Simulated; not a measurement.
# GaAs: band edges, effective masses and transport, part 2 of 3

Wanted: the gap, valleys, effective masses and constant-relaxation-time transport of GaAs.

DFT r2SCAN, scalar-relativistic, plane waves, PAW; PAW set soft_1.

So far, gap on the ground-state mesh (eV): step 2 (a first look on a coarse mesh) 1.02; step 3 (relaxing cell and atoms, k-mesh 8×8×8, smearing width 0.02 eV) 0.970. The relaxed cell has a = 5.665 Å (conventional setting).

**5. Bands over the whole zone**

A mesh of 18×18×18 points at fixed density shows where the extrema lie and feeds the interpolation.

The input, input.yaml:

```yaml
crystal:
  lattice:
    - [0.0, 2.832637812, 2.832637812]
    - [2.832637812, 0.0, 2.832637812]
    - [2.832637812, 2.832637812, 0.0]
  atoms:
    - { symbol: As, position: [0.0, 0.0, 0.0] }
    - { symbol: Ga, position: [0.25, 0.25, 0.25] }
kpoints:
  mp_grid: { grid: [8, 8, 8] }
  band_path:
    path:
      - [[0.0, 0.0, 0.0], [-0.5, -0.5, 0.0], [-0.375, -0.375, 0.25]]
      - [[-0.375, 0.0, 0.375], [0.0, 0.0, 0.0], [0.0, 0.0, 0.5], [-0.5, -0.25, 0.25], [-0.5, -0.5, 0.0]]
    npoints: 8
hamiltonian:
  xc: r2scan
  pseudopotentials: { kind: paw, paw: { folder: soft_1 } }
scf:
  occupations: { method: gaussian, width: 0.01 }
  n_extra_bands: 8
output:
  eigenvalues: true
  boltztrap: { nscf_kmesh: [18, 18, 18] }
checkpoint:
  read: start.run
  write: ck
  compress: false
  write_wavefunctions: false
  write_every: 100000
```

Started as:

```bash
$ dft run input.yaml --threads 8 --pin off --max-ram 16384MiB --backend cpu --events-out ev --progress --plain --runs-dir out
```

Numbers of over 12 decimals in the logs are rounded to 6 here.

The log of the run:

```text
[...]
Crystal: 2 atoms, lattice volume = 45.457 Å³
Basis set: ecut = 500 eV, 1139 PW (Γ), exchange–correlation on 120×120×120 points (64 copies of the dense FFT grid, shifted against one another)
Bands: 22, of which v1, the nominal top of the filled ones, is band 14 counted from 1 (13 counted from 0)
Symmetry: 24 space group operations
[...]
k-points: 29 of 512 (time reversal used)
[...]
Stability of the state it starts from, as read at its close in the unpolarized treatment: not read negative (Ritz values of 1 − χ₀K, real part plus size of imaginary part, from 1.0 to 1.6, by its mixing steps under the symmetry group of the SCF that read it)
[...]
SCF iter   1: F=—  HF=-8655.770116 eV  |F-HF|=—  |Δ(HF+E_count)|=         —  Δρ=2.71e-7  dr2=2.64e-11  dr2_τ=1.80e-12  ethr=1.10e-7  ⟨swp⟩=3.0  Hψ=4850  notcnv=0
eigensolver tolerance schedule: the retry pair's looser diagonalisation over-reported the residual by 1164777.96 of it (diagonalisation noise at an unbounded share of the residual, at the tolerance the schedule requests for it); recorded, not acted on — ethr = c·dr2/N_el stays at c = 1.0e-1
[...]
SCF iter   2: F=-8655.770116 eV  HF=-8655.770116 eV  |F-HF|=2.55e-11  |Δ(HF+E_count)|=   2.06e-8  Δρ=2.18e-7  dr2=2.70e-11  dr2_τ=2.04e-12  ethr=1.00e-12  ⟨swp⟩=4.9  Hψ=2180  notcnv=0
SCF 1 converged in 2 iterations: F = -8655.770116 eV  dr2 = 2.70e-11
[...]
NSCF: frozen V_eff on 50 k-points
[...]
SCF converged after 2 iterations
Free energy (F): -8655.770116 eV
[...]
Internal energy: -8655.770116 eV  (E = F + TS)
E sigma→0 (E₀):  -8655.770116 eV
Fermi energy:    8.079516 eV
[...]
--- Band table (eV; the first three rows and the last of 29) ---
  k-point 0: bands = [... 10 lower, -5.5645, 7.5945, 7.5945, 7.5945, 8.5644, 11.6459, 11.6459, 11.6459, ... 4 higher]
  k-point 1: bands = [... 10 lower, -5.3735, 5.6878, 7.3546, 7.3546, 9.5535, 12.0043, 12.0043, 12.1603, ... 4 higher]
  k-point 2: bands = [... 10 lower, -4.8423, 3.4219, 6.9004, 6.9004, 9.4112, 12.5443, 12.5443, 14.0294, ... 4 higher]
  k-point 28: bands = [... 10 lower, -2.9085, 0.8395, 3.9840, 4.1918, 12.6010, 12.6619, 13.4952, 14.0880, ... 4 higher]
```

The job ended after 4.3 s (8 threads of Intel Xeon at 2.70GHz, shared host; peak memory 0.55 GiB; 28 s of CPU time).

Electronic bands along the path, in eV, zero at the Fermi level of the run; v1 is the highest filled band, c1 the lowest empty one:

| point | v3 | v2 | v1 | c1 | c2 | c3 | c4 |
| --- | --- | --- | --- | --- | --- | --- | --- |
| Γ | -0.48 | -0.48 | -0.48 | 0.48 | 3.57 | 3.57 | 3.57 |
| halfway | -4.59 | -2.21 | -2.21 | 1.80 | 3.17 | 6.57 | 6.57 |
| X | -7.44 | -3.24 | -3.24 | 1.29 | 1.48 | 10.35 | 10.35 |
| halfway | -7.38 | -3.76 | -3.13 | 1.48 | 2.41 | 9.34 | 9.54 |
| U | -7.24 | -4.42 | -2.81 | 1.80 | 4.54 | 8.04 | 8.10 |
| jump to K | -7.24 | -4.42 | -2.81 | 1.80 | 4.54 | 8.04 | 8.10 |
| halfway | -5.09 | -2.96 | -1.18 | 2.57 | 4.68 | 4.69 | 5.59 |
| Γ | -0.48 | -0.48 | -0.48 | 0.48 | 3.57 | 3.57 | 3.57 |
| halfway | -4.66 | -1.18 | -1.18 | 1.33 | 4.46 | 4.46 | 5.95 |
| L | -7.26 | -1.66 | -1.66 | 0.87 | 4.51 | 4.51 | 7.81 |
| halfway | -7.09 | -3.76 | -2.47 | 2.90 | 4.06 | 6.30 | 7.72 |
| W | -7.24 | -4.10 | -3.89 | 4.52 | 4.58 | 5.42 | 6.01 |
| halfway | -7.34 | -3.70 | -3.60 | 2.40 | 2.60 | 8.22 | 8.42 |
| X | -7.44 | -3.24 | -3.24 | 1.29 | 1.48 | 10.35 | 10.35 |

The electronic bands as a text plot (rows in eV, shown from -7.4 to 3.6 only):

```
    3.3 |++  +++                      ++               +    +
    2.9 |  ++   ++      +                             +
    2.4 |  +++         +    +++++++                  +       +
    2.0 |     ++  +       ++       ++               +         ++
    1.5 |       ++++++++++               ++++                  ++
    1.0 | +        ++                +  +    +++++++
    0.6 |+                            ++
    0.1 |
   -0.3 |*                           ****
   -0.8 | *                      *****   ***
   -1.2 | ***                   *  ***  *   ***
   -1.7 |    *                **               ******
   -2.2 |     **            **   **      **       ** *
   -2.6 |  **   **        **       **               * *
   -3.1 |         ********      *                    * **       *
   -3.5 |    *        **      **           *          *  *   ***
   -4.0 |               *        **                    *  ***
   -4.5 |     **         *****              *           **
   -4.9 |                       *
   -5.4 |       **
   -5.8 |                     **             **
   -6.3 |         *                            *
   -6.7 |                   **
   -7.2 |          *********                    *****************
         Γ           X  U|K            Γ         L        W     X
```

On this path the gap is direct, 0.97 eV, with the valence top at Γ and the conduction bottom at Γ.

**6. Search between mesh points**

An extremum need not lie on a mesh point. Small steps around each candidate give slope and curvature, and a Newton step moves towards the true extremum.

input.yaml, the sections that differ from step 5:

```yaml
kpoints:
  mp_grid: { grid: [8, 8, 8] }
output:
  eigenvalues: true
  eigenstates:
    kpoints:
      - [0.0, 0.444444444, 0.444444444]
      - [0.0, 0.468500706, 0.468500706]
      - [0.024056261, 0.444444444, 0.468500706]
      - [0.024056261, 0.468500706, 0.444444444]
      - [0.017010345, 0.46145479, 0.478465135]
      - [-0.017010345, 0.46145479, 0.444444444]
      - [0.017010345, 0.478465135, 0.46145479]
      - [-0.017010345, 0.444444444, 0.46145479]
      - [0.034020691, 0.46145479, 0.46145479]
      - [0.0, 0.427434099, 0.46145479]
      - [0.0, 0.420388183, 0.420388183]
      - [-0.024056261, 0.444444444, 0.420388183]
      - [-0.024056261, 0.420388183, 0.444444444]
      - [-0.017010345, 0.427434099, 0.410423754]
      - [0.017010345, 0.427434099, 0.444444444]
      - [-0.017010345, 0.410423754, 0.427434099]
      - [0.017010345, 0.444444444, 0.427434099]
      - [-0.034020691, 0.427434099, 0.427434099]
      - [0.0, 0.46145479, 0.427434099]
# crystal, hamiltonian, scf, checkpoint: as in step 5
```

The log of the run:

```text
[...]
Crystal: 2 atoms, lattice volume = 45.457 Å³
Basis set: ecut = 500 eV, 1139 PW (Γ), exchange–correlation on 120×120×120 points (64 copies of the dense FFT grid, shifted against one another)
Bands: 22, of which v1, the nominal top of the filled ones, is band 14 counted from 1 (13 counted from 0)
Symmetry: 24 space group operations
[...]
k-points: 29 of 512 (time reversal used)
[...]
SCF iter   2: F=-8655.770116 eV  HF=-8655.770116 eV  |F-HF|=2.55e-11  |Δ(HF+E_count)|=   2.06e-8  Δρ=2.18e-7  dr2=2.70e-11  dr2_τ=2.04e-12  ethr=1.00e-12  ⟨swp⟩=4.9  Hψ=2180  notcnv=0
SCF 1 converged in 2 iterations: F = -8655.770116 eV  dr2 = 2.70e-11
[...]
SCF converged after 2 iterations
Free energy (F): -8655.770116 eV
[...]
Internal energy: -8655.770116 eV  (E = F + TS)
E sigma→0 (E₀):  -8655.770116 eV
Fermi energy:    8.079516 eV
[...]
--- Band table (eV; the first three rows and the last of 29) ---
  k-point 0: bands = [... 10 lower, -5.5645, 7.5945, 7.5945, 7.5945, 8.5644, 11.6459, 11.6459, 11.6459, ... 4 higher]
  k-point 1: bands = [... 10 lower, -5.3735, 5.6878, 7.3546, 7.3546, 9.5535, 12.0043, 12.0043, 12.1603, ... 4 higher]
  k-point 2: bands = [... 10 lower, -4.8423, 3.4219, 6.9004, 6.9004, 9.4112, 12.5443, 12.5443, 14.0294, ... 4 higher]
  k-point 28: bands = [... 10 lower, -2.9085, 0.8395, 3.9840, 4.1918, 12.6010, 12.6619, 13.4952, 14.0880, ... 4 higher]
```

Elapsed: 2 s, on 8 threads; peak memory 0.53 GiB.

**7. Search between mesh points**

input.yaml, the sections that differ from step 6:

```yaml
output:
  eigenvalues: true
  eigenstates:
    kpoints:
      - [0.0, 0.42522505, 0.42522505]
      - [0.0, 0.433243804, 0.433243804]
      - [0.008018754, 0.42522505, 0.433243804]
      - [0.008018754, 0.433243804, 0.42522505]
      - [0.005670115, 0.430895165, 0.436565281]
      - [-0.005670115, 0.430895165, 0.42522505]
      - [0.005670115, 0.436565281, 0.430895165]
      - [-0.005670115, 0.42522505, 0.430895165]
      - [0.01134023, 0.430895165, 0.430895165]
      - [0.0, 0.419554935, 0.430895165]
      - [0.0, 0.417206297, 0.417206297]
      - [-0.008018754, 0.42522505, 0.417206297]
      - [-0.008018754, 0.417206297, 0.42522505]
      - [-0.005670115, 0.419554935, 0.41388482]
      - [0.005670115, 0.419554935, 0.42522505]
      - [-0.005670115, 0.41388482, 0.419554935]
      - [0.005670115, 0.42522505, 0.419554935]
      - [-0.01134023, 0.419554935, 0.419554935]
      - [0.0, 0.430895165, 0.419554935]
# crystal, kpoints, hamiltonian, scf, checkpoint: as in step 6
```

The log of the run:

```text
[...]
Crystal: 2 atoms, lattice volume = 45.457 Å³
Basis set: ecut = 500 eV, 1139 PW (Γ), exchange–correlation on 120×120×120 points (64 copies of the dense FFT grid, shifted against one another)
Bands: 22, of which v1, the nominal top of the filled ones, is band 14 counted from 1 (13 counted from 0)
Symmetry: 24 space group operations
[...]
k-points: 29 of 512 (time reversal used)
[...]
--- Band table (eV; the first three rows and the last of 29) ---
  k-point 0: bands = [... 10 lower, -5.5645, 7.5945, 7.5945, 7.5945, 8.5644, 11.6459, 11.6459, 11.6459, ... 4 higher]
  k-point 1: bands = [... 10 lower, -5.3735, 5.6878, 7.3546, 7.3546, 9.5535, 12.0043, 12.0043, 12.1603, ... 4 higher]
  k-point 2: bands = [... 10 lower, -4.8423, 3.4219, 6.9004, 6.9004, 9.4112, 12.5443, 12.5443, 14.0294, ... 4 higher]
  k-point 28: bands = [... 10 lower, -2.9085, 0.8395, 3.9840, 4.1918, 12.6010, 12.6619, 13.4952, 14.0880, ... 4 higher]
[key lines of the parts left out:]
SCF converged after 2 iterations
Free energy (F): -8655.770116 eV
Fermi energy:    8.079516 eV
```

Wall time 2.1 s (8 threads); peak memory 0.52 GiB; 9.6 s of CPU time.

**8. Curvature at the band edges**

Central differences along 13 directions give the curvature at each extremum. Two step lengths are used, which the caption names.

input.yaml, the sections that differ from step 7:

```yaml
output:
  eigenvalues: true
  eigenstates:
    kpoints:
      - [0.0, 0.0, 0.0]
      - [0.0, 0.003606626, 0.003606626]
      - [0.003606626, 0.0, 0.003606626]
      - [0.003606626, 0.003606626, 0.0]
      - [0.00255027, 0.00255027, 0.00510054]
      - [-0.00255027, 0.00255027, 0.0]
      - [0.00255027, 0.00510054, 0.00255027]
      - [-0.00255027, 0.0, 0.00255027]
      [... 204 more points cut here ...]
# crystal, kpoints, hamiltonian, scf, checkpoint: as in step 7
```

The log of the run:

```text
[...]
Crystal: 2 atoms, lattice volume = 45.457 Å³
Basis set: ecut = 500 eV, 1139 PW (Γ), exchange–correlation on 120×120×120 points (64 copies of the dense FFT grid, shifted against one another)
Bands: 22, of which v1, the nominal top of the filled ones, is band 14 counted from 1 (13 counted from 0)
Symmetry: 24 space group operations
[...]
k-points: 29 of 512 (time reversal used)
[...]
SCF iter   2: F=-8655.770116 eV  HF=-8655.770116 eV  |F-HF|=2.55e-11  |Δ(HF+E_count)|=   2.06e-8  Δρ=2.18e-7  dr2=2.70e-11  dr2_τ=2.04e-12  ethr=1.00e-12  ⟨swp⟩=4.9  Hψ=2180  notcnv=0
SCF 1 converged in 2 iterations: F = -8655.770116 eV  dr2 = 2.70e-11
[...]
SCF converged after 2 iterations
Free energy (F): -8655.770116 eV
[...]
Internal energy: -8655.770116 eV  (E = F + TS)
E sigma→0 (E₀):  -8655.770116 eV
Fermi energy:    8.079516 eV
[...]
--- Band table (eV; the first three rows and the last of 29) ---
  k-point 0: bands = [... 10 lower, -5.5645, 7.5945, 7.5945, 7.5945, 8.5644, 11.6459, 11.6459, 11.6459, ... 4 higher]
  k-point 1: bands = [... 10 lower, -5.3735, 5.6878, 7.3546, 7.3546, 9.5535, 12.0043, 12.0043, 12.1603, ... 4 higher]
  k-point 2: bands = [... 10 lower, -4.8423, 3.4219, 6.9004, 6.9004, 9.4112, 12.5443, 12.5443, 14.0294, ... 4 higher]
  k-point 28: bands = [... 10 lower, -2.9085, 0.8395, 3.9840, 4.1918, 12.6010, 12.6619, 13.4952, 14.0880, ... 4 higher]
```

It took 3.7 s on 8 threads; peak memory 0.55 GiB.

This step gave:

```
gap                             : 0.9699 eV
least direct gap at the extrema : 0.9699 eV
```

Principal masses from central differences at 0.008 and 0.03 1/Å; none where several bands meet, where no mass tensor could be fitted or where the gap at the point is too small for a parabola. Band extrema:

```csv
band,point,k1,k2,k3,valleys in the zone,degeneracy,E - E_VBM (eV),direct gap there (eV),m1 (m_e),m2 (m_e),m3 (m_e),DOS mass of one valley (m_e),conductivity mass (m_e),non-parabolicity (1/eV)
conduction,Γ,0,0,0,1,1,0.9699,0.9699,0.0512,0.0512,0.0512,0.0512,0.0512,1.1
conduction,L,0,0,-0.5,4,1,1.359,2.534,0.109,0.109,1.72,0.274,0.159,0.31
conduction,Γ-X 0.85,0,0.4245,0.4245,6,1,1.717,4.371,0.215,0.215,1.01,0.36,0.291,-
valence,Γ,0,0,0,1,3,0,0.9699,-,-,-,-,-,-
```

Cartesian directions of the cell. Directional masses, by row:

```
      band     point  branch from the edge  offset from the edge (eV)  m along 100 (m_e)  m along 010 (m_e)  m along 001 (m_e)  m along 110 (m_e)  m along 101 (m_e)  m along 011 (m_e)  m along 111 (m_e)
conduction         Γ                     1                          0             0.0511             0.0511             0.0511             0.0512             0.0512             0.0512             0.0512
conduction         L                     1                          0              0.159              0.159              0.159              0.291              0.109              0.109              0.122
conduction  Γ-X 0.85                     1                          0               1.02              0.215              0.215              0.354              0.354              0.215              0.291
   valence         Γ                     1                          0              0.341              0.341              0.341               2.34               2.34               2.34              0.794
   valence         Γ                     2                          0              0.341              0.341              0.341              0.341              0.341              0.341              0.794
   valence         Γ                     3                          0             0.0507             0.0507             0.0507              0.045              0.045              0.045             0.0434
```

Band alignment, in eV, zero at the valence-band maximum:

|  | energy (eV) |
| --- | --- |
| conduction Γ | 0.97 |
| conduction L | 1.36 |
| conduction Γ-X 0.85 | 1.72 |
| valence Γ | 0.00 |
| valence Γ | 0.00 |
| valence Γ | 0.00 |

The refined gap is 0.970 eV, within a few meV of the value on the ground-state mesh. The valence top is threefold here, which spin–orbit coupling would split.

(Continued in part 3 of 3.)

[Launcher and loader lines and one remark on files are left out of these logs.]

[Logs are printed without paths, hosts, clocks, repeated set-up lines and the standing remarks that a program may print on its own settings, such as how far it seeks lower states.]

[Hosts, paths, dates, database ids (printed as entryN), source tags and the programs' standing remarks are cut or masked in the printed files.]
